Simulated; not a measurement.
# Minibands of ZnS/BeTe superlattices, part 5 of 5

Aim: gap, minibands and decay constants of ZnS/BeTe superlattices of several periods. The crystals are ZnS zinc blende(111) and BeTe zinc blende(111), on a common net of side 4.002 Å (+3.9 % and +0.0 % against typed lattice constants near PBE's). Layer spacings come from each crystal relaxed along the normal on that net, and the joins take bond lengths estimated from both crystals. The stacks are then relaxed. The first steps treat the bulk crystals alone. r2SCAN has lattice constants of its own, so the true strain differs.

r2SCAN DFT, plane waves, PAW files (the session's first sound run).

So far, gap on path (eV): step 3 (band edges, strain 0.0385, crystal ZnS zinc blende(111)) 2.11; step 5 (the bulk crystal and its band edges, strain -0.0001, crystal BeTe zinc …) 2.37; step 7 (band edges of the superlattice, atomic layers of each crystal 8×4) 1.55; step 10 (band edges of the superlattice, atomic layers of each crystal 4×4) 1.71.

## (12) Relaxation, stack ZnS 6 / BeTe 6, atomic layers of each crystal 6×6

This step: r2SCAN DFT, plane waves, PAW files.

System of this step: ZnS (6) / BeTe (6). The cell holds 12 atoms: 3 S, 3 Zn, 3 Te and 3 Be. Its edges and angles: a = 4.002 Å, b = 4.002 Å, c = 18.863 Å, α = 90.0°, β = 90.0°, γ = 120.0°. Regions: 0: ZnS, 6 atoms (3 S and 3 Zn); 1: BeTe, 6 atoms (3 Te and 3 Be). The structure's axis is c.

The stack is relaxed at a fixed cell, since the spacings at the joins were only estimated. The total length stays as laid.

input.yaml

```yaml
crystal:
  lattice:
    - [4.002, 0.0, 0.0]
    - [-2.001, 3.4658336659, 0.0]
    - [0.0, 0.0, 18.8633987037]
  atoms:
    - { symbol: S, position: [0.0, 0.0, 0.0] }
    - { symbol: Zn, position: [0.3333333333, 0.6666666667, 0.0362181976] }
    - { symbol: S, position: [0.3333333333, 0.6666666667, 0.1602208206] }
    - { symbol: Zn, position: [0.6666666667, 0.3333333333, 0.1964390182] }
    - { symbol: S, position: [0.6666666667, 0.3333333333, 0.3204416411] }
    - { symbol: Zn, position: [0.0, 0.0, 0.3566598387] }
    - { symbol: Te, position: [0.0, 0.0, 0.499235117] }
    - { symbol: Be, position: [0.3333333333, 0.6666666667, 0.5424771987] }
    - { symbol: Te, position: [0.3333333333, 0.6666666667, 0.6723476297] }
    - { symbol: Be, position: [0.6666666667, 0.3333333333, 0.7155897115] }
    - { symbol: Te, position: [0.6666666667, 0.3333333333, 0.8454601425] }
    - { symbol: Be, position: [0.0, 0.0, 0.8887022243] }
kpoints:
  mp_grid: { grid: [8, 8, 2] }
scf:
  occupations: { method: fixed }
  max_iter: 120
hamiltonian:
  xc: r2scan
output:
  eigenvalues: false
  forces: true
relax:
  f_tol: 0.02
  max_steps: 40
```

Command:

```bash
$ dft run input.yaml --threads 4 --pin off --max-ram 10240MiB --backend cpu --events-out ev --progress --plain --runs-dir out
```

Numbers of over 12 decimals in the logs are rounded to 6 here.

Output:

```text
[...]
Crystal: 12 atoms, lattice volume = 261.640 Å³
Basis set: ecut = 500 eV, 6699 PW (Γ), exchange–correlation on 120×120×576 points (64 copies of the dense FFT grid, shifted against one another)
Bands: 66, of which v1, the nominal top of the filled ones, is band 54 counted from 1 (53 counted from 0)
Symmetry: 6 space group operations
[...]
k-points: 20 of 128 (time reversal used)
[...]
- { symbol: S, position: [0.666667, 0.333333, 0.321243] }
    - { symbol: Zn, position: [1.183918131199975e-18, 0, 0.358180] }
    - { symbol: Te, position: [-6.541529784067235e-19, 0, 0.498395] }
    - { symbol: Be, position: [0.333333, 0.666667, 0.541427] }
    - { symbol: Te, position: [0.333333, 0.666667, 0.671271] }
    - { symbol: Be, position: [0.666667, 0.333333, 0.714679] }
    - { symbol: Te, position: [0.666667, 0.333333, 0.844293] }
    - { symbol: Be, position: [5.094001611060599e-19, 0, 0.889356] }
[...]
[key lines of the parts left out:]
SCF converged after 2 iterations
Free energy (F): -33967.499881 eV
Fermi energy:    6.411283 eV
```

It took 58 s on 4 threads of Intel Xeon Platinum 8488C (Sapphire Rapids), shared host; peak memory 1.4 GiB; 3.7 min of CPU time.

The steps of the relaxation:

| step | energy less that of the first step (eV) | largest force component (eV/Å) |
| --- | --- | --- |
| 1 | 0.0000 | 0.1904 |
| 2 | 0.0053 | 0.2821 |
| 3 | -0.0073 | 0.0391 |
| 4 | -0.0075 | 0.0108 |

Relaxation step 2 was tried and not accepted.

The run keeps the 6 symmetry operations that it works with, so distortions that break them were not tested.

The atoms that moved most (Å):

| atom | dx | dy | dz | length |
| --- | --- | --- | --- | --- |
| Zn6 | 0.000 | 0.000 | 0.029 | 0.029 |
| Te11 | 0.000 | 0.000 | -0.022 | 0.022 |
| Te9 | 0.000 | 0.000 | -0.020 | 0.020 |
| Be8 | 0.000 | 0.000 | -0.020 | 0.020 |
| Be10 | 0.000 | 0.000 | -0.017 | 0.017 |
| Zn4 | 0.000 | 0.000 | 0.016 | 0.016 |
| Te7 | 0.000 | 0.000 | -0.016 | 0.016 |
| S5 | 0.000 | 0.000 | 0.015 | 0.015 |

Final coordinates:

```cif
data_structure
_symmetry_space_group_name_H-M 'P 1'
_symmetry_Int_Tables_number 1
_cell_length_a 4.0020
_cell_length_b 4.0020
_cell_length_c 18.8634
_cell_angle_alpha 90.000
_cell_angle_beta 90.000
_cell_angle_gamma 120.000
_cell_volume 261.64
loop_
_atom_site_label
_atom_site_type_symbol
_atom_site_fract_x
_atom_site_fract_y
_atom_site_fract_z
_atom_site_occupancy
S1 S 0.00000 0.00000 0.00008 1
Zn2 Zn 0.33333 0.66667 0.03682 1
S3 S 0.33333 0.66667 0.16075 1
Zn4 Zn 0.66667 0.33333 0.19730 1
S5 S 0.66667 0.33333 0.32124 1
Zn6 Zn 0.00000 0.00000 0.35818 1
Te7 Te 0.00000 0.00000 0.49840 1
Be8 Be 0.33333 0.66667 0.54143 1
Te9 Te 0.33333 0.66667 0.67127 1
Be10 Be 0.66667 0.33333 0.71468 1
Te11 Te 0.66667 0.33333 0.84429 1
Be12 Be 0.00000 0.00000 0.88936 1
```

The largest force component on a free atom ends at 0.011 eV/Å.

## (13) Band edges of the superlattice, atomic layers of each crystal 6×6

Another period, with its own band edges.

input.yaml

```yaml
crystal:
  lattice:
    - [4.002, 0.0, 0.0]
    - [-2.001, 3.4658336659, 0.0]
    - [0.0, 0.0, 18.8633987037]
  atoms:
    - { symbol: S, position: [0.0, 0.0, 7.88663e-05] }
    - { symbol: Zn, position: [0.3333333333, 0.6666666667, 0.0368157474] }
    - { symbol: S, position: [0.3333333333, 0.6666666667, 0.16075395] }
    - { symbol: Zn, position: [0.6666666667, 0.3333333333, 0.1972976558] }
    - { symbol: S, position: [0.6666666667, 0.3333333333, 0.3212432493] }
    - { symbol: Zn, position: [0.0, 0.0, 0.3581802314] }
    - { symbol: Te, position: [0.0, 0.0, 0.498395051] }
    - { symbol: Be, position: [0.3333333333, 0.6666666667, 0.5414273102] }
    - { symbol: Te, position: [0.3333333333, 0.6666666667, 0.6712714629] }
    - { symbol: Be, position: [0.6666666667, 0.3333333333, 0.7146789963] }
    - { symbol: Te, position: [0.6666666667, 0.3333333333, 0.8442926212] }
    - { symbol: Be, position: [0.0, 0.0, 0.8893563981] }
kpoints:
  mp_grid: { grid: [8, 8, 2] }
  band_path: { path: [VBM, CBM], npoints: 24 }
scf:
  occupations: { method: fixed }
  max_iter: 120
hamiltonian:
  xc: r2scan
output:
  eigenvalues: true
  write_potential: true
  write_density: true
  volumetric_format: npy
```

Output:

```text
[...]
Crystal: 12 atoms, lattice volume = 261.640 Å³
Basis set: ecut = 500 eV, 6699 PW (Γ), exchange–correlation on 120×120×576 points (64 copies of the dense FFT grid, shifted against one another)
Bands: 66, of which v1, the nominal top of the filled ones, is band 54 counted from 1 (53 counted from 0)
Symmetry: 6 space group operations
[...]
k-points: 20 of 128 (time reversal used)
[...]
--- Band table (eV; the first three rows and the last of 20) ---
  k-point 0: bands = [... 50 lower, 5.9848, 5.9848, 6.4113, 6.4113, 8.0365, 8.5323, 8.6643, 10.1382, ... 8 higher]
  k-point 1: bands = [... 50 lower, 5.9924, 5.9924, 6.4079, 6.4079, 8.2526, 8.5168, 8.5523, 10.1432, ... 8 higher]
  k-point 2: bands = [... 50 lower, 5.5462, 5.7541, 5.8960, 6.2152, 8.6930, 9.1480, 9.1956, 10.4081, ... 8 higher]
  k-point 19: bands = [... 50 lower, 4.0490, 4.2186, 4.5135, 4.7860, 10.0965, 10.2359, 10.5082, 10.6424, ... 8 higher]
[key lines of the parts left out:]
SCF converged after 9 iterations
Free energy (F): -33967.499881 eV
Fermi energy:    6.411312 eV
```

Wall time 70 s (4 threads); peak memory 1.5 GiB.

Levels at VBM (eV): -7.36, -7.36, -7.35, -7.31, -7.31, -7.27, -7.27, -7.24, -6.95, -6.95, -6.92, -6.92, -6.92, -6.90, -6.90, -5.81, -4.62, -4.49, -2.34, -2.20, -2.10, -2.10, -1.81, -1.81, -1.42, -1.42, -0.85, -0.85, -0.44, -0.43, -0.43, 0.00, 0.00, 1.63, 2.12, 2.25, 3.73, 4.01, 4.21, 4.42.

The searched edges give 1.63 eV, as on the mesh.

For the gap on path, step 7 gave 1.55 eV; this run, with ZnS (6) / BeTe (6) and atomic layers of each crystal 6×6, gives 1.63 eV.

## (14) Minibands and complex bands along the stacking, atomic layers of each crystal 6×6

This step: r2SCAN DFT, plane waves, PAW files; complex bands by layer matching along the plane's normal.

The whole cell is now the period, so open channels are minibands and Im kz is the decay through the stack.

Edit input.yaml of step 13 so:

```diff
@@ -20,3 +20,2 @@
   mp_grid: { grid: [8, 8, 2] }
-  band_path: { path: [VBM, CBM], npoints: 24 }
 scf:
@@ -28,4 +27,6 @@
   eigenvalues: true
-  write_potential: true
-  write_density: true
-  volumetric_format: npy
+  transmission:
+    leads: [[0, 0]]
+    kpoints: [[0.0, 0.0], [0.5, 0.0]]
+    e_range: [-1.5, 3.13]
+    de: 0.07
```

Output:

```text
[...]
Crystal: 12 atoms, lattice volume = 261.640 Å³
Basis set: ecut = 500 eV, 6699 PW (Γ), exchange–correlation on 120×120×576 points (64 copies of the dense FFT grid, shifted against one another)
Bands: 66, of which v1, the nominal top of the filled ones, is band 54 counted from 1 (53 counted from 0)
Symmetry: 6 space group operations
[...]
k-points: 20 of 128 (time reversal used)
[...]
k-point 2: bands = [... 50 lower, 5.5462, 5.7541, 5.8960, 6.2152, 8.6930, 9.1480, 9.1956, 10.4081, ... 8 higher]
  k-point 19: bands = [... 50 lower, 4.0490, 4.2186, 4.5135, 4.7860, 10.0965, 10.2359, 10.5082, 10.6424, ... 8 higher]
--- Transmission ---
  basis      : 151 plane waves across, 26 finite elements along
  points     : 2, as listed
[...]
channels       : 0.000000e0 a spin
[...]
slowest decay  : 0.1479 /Å at (0.0000, 0.0000)
[key lines of the parts left out:]
SCF converged after 9 iterations
Free energy (F): -33967.499881 eV
Fermi energy:    6.411312 eV
```

It took 28 s on 4 threads; peak memory 1.6 GiB.

At the listed wavevectors the last open channel is at -0.45 eV and the next at +1.65 eV on the grid, wider than the gap, since narrow bands can fall between grid energies. At +0.81 eV, the grid energy nearest the filling level (the middle of the gap on the SCF mesh), the slowest state at the listed wavevectors decays with κ = 0.148 Å⁻¹, its amplitude falling by e over 6.8 Å.

## (15) A check of the settings

This step: r2SCAN DFT, plane waves, PAW files; complex bands by layer matching along the plane's normal; changed: output.transmission.e_range = [-80, 80], output.transmission.de = 5.

This run repeats an earlier one, its twin (the minibands run), with two settings changed (output.transmission.e_range, output.transmission.de; files written aside). The setting was drawn as a possible misstep, on purpose.

Edit input.yaml of step 14 so:

```diff
@@ -30,3 +30,3 @@
     kpoints: [[0.0, 0.0], [0.5, 0.0]]
-    e_range: [-1.5, 3.13]
-    de: 0.07
+    e_range: [-80, 80]
+    de: 5
```

Output:

```text
Error: inconsistent input (output.transmission.e_range, basis.ecutwfc): energies over 62 eV from the Fermi level are not served at this cutoff: ask for nearer ones, or raise it
```

Elapsed: 0.11 s, on 4 threads; peak memory 0.12 GiB.

The program refused the input before any cycle.

The program's message: “Error: inconsistent input (output.transmission.e_range, basis.ecutwfc): energies over 62 eV from the Fermi level are not served at this cutoff: ask for nearer ones, or raise it”

The change that led to it: output.transmission.e_range = [-80, 80] and output.transmission.de = 5.

## (16) Summary of results

```yaml
gap_8_4_layers: 1.55 eV
gap_4_4_layers: 1.71 eV
gap_6_6_layers: 1.63 eV
least_decay_at_plus_0p78_ev_listed_points_8_4_layers: 0.150 Å⁻¹
least_decay_at_plus_0p88_ev_listed_points_4_4_layers: 0.151 Å⁻¹
least_decay_at_plus_0p81_ev_listed_points_6_6_layers: 0.148 Å⁻¹
```

**Reading.** The gap is smallest for 8+4 layers and largest for 4+4, a spread of 0.16 eV (1.55 to 1.71 eV). Only the first crystal's layer differs between these two. Thickening the first crystal alone, from 4 to 8 planes, takes the gap from 1.71 to 1.55 eV. r2SCAN still narrows gaps, if less than LDA and GGA do.

[Logs are printed without paths, hosts, clocks, repeated set-up lines and the standing remarks that a program may print on its own settings, such as how far it seeks lower states.]

[Hosts, paths, dates, database ids (printed as entryN), source tags and the programs' standing remarks are cut or masked in the printed files.]
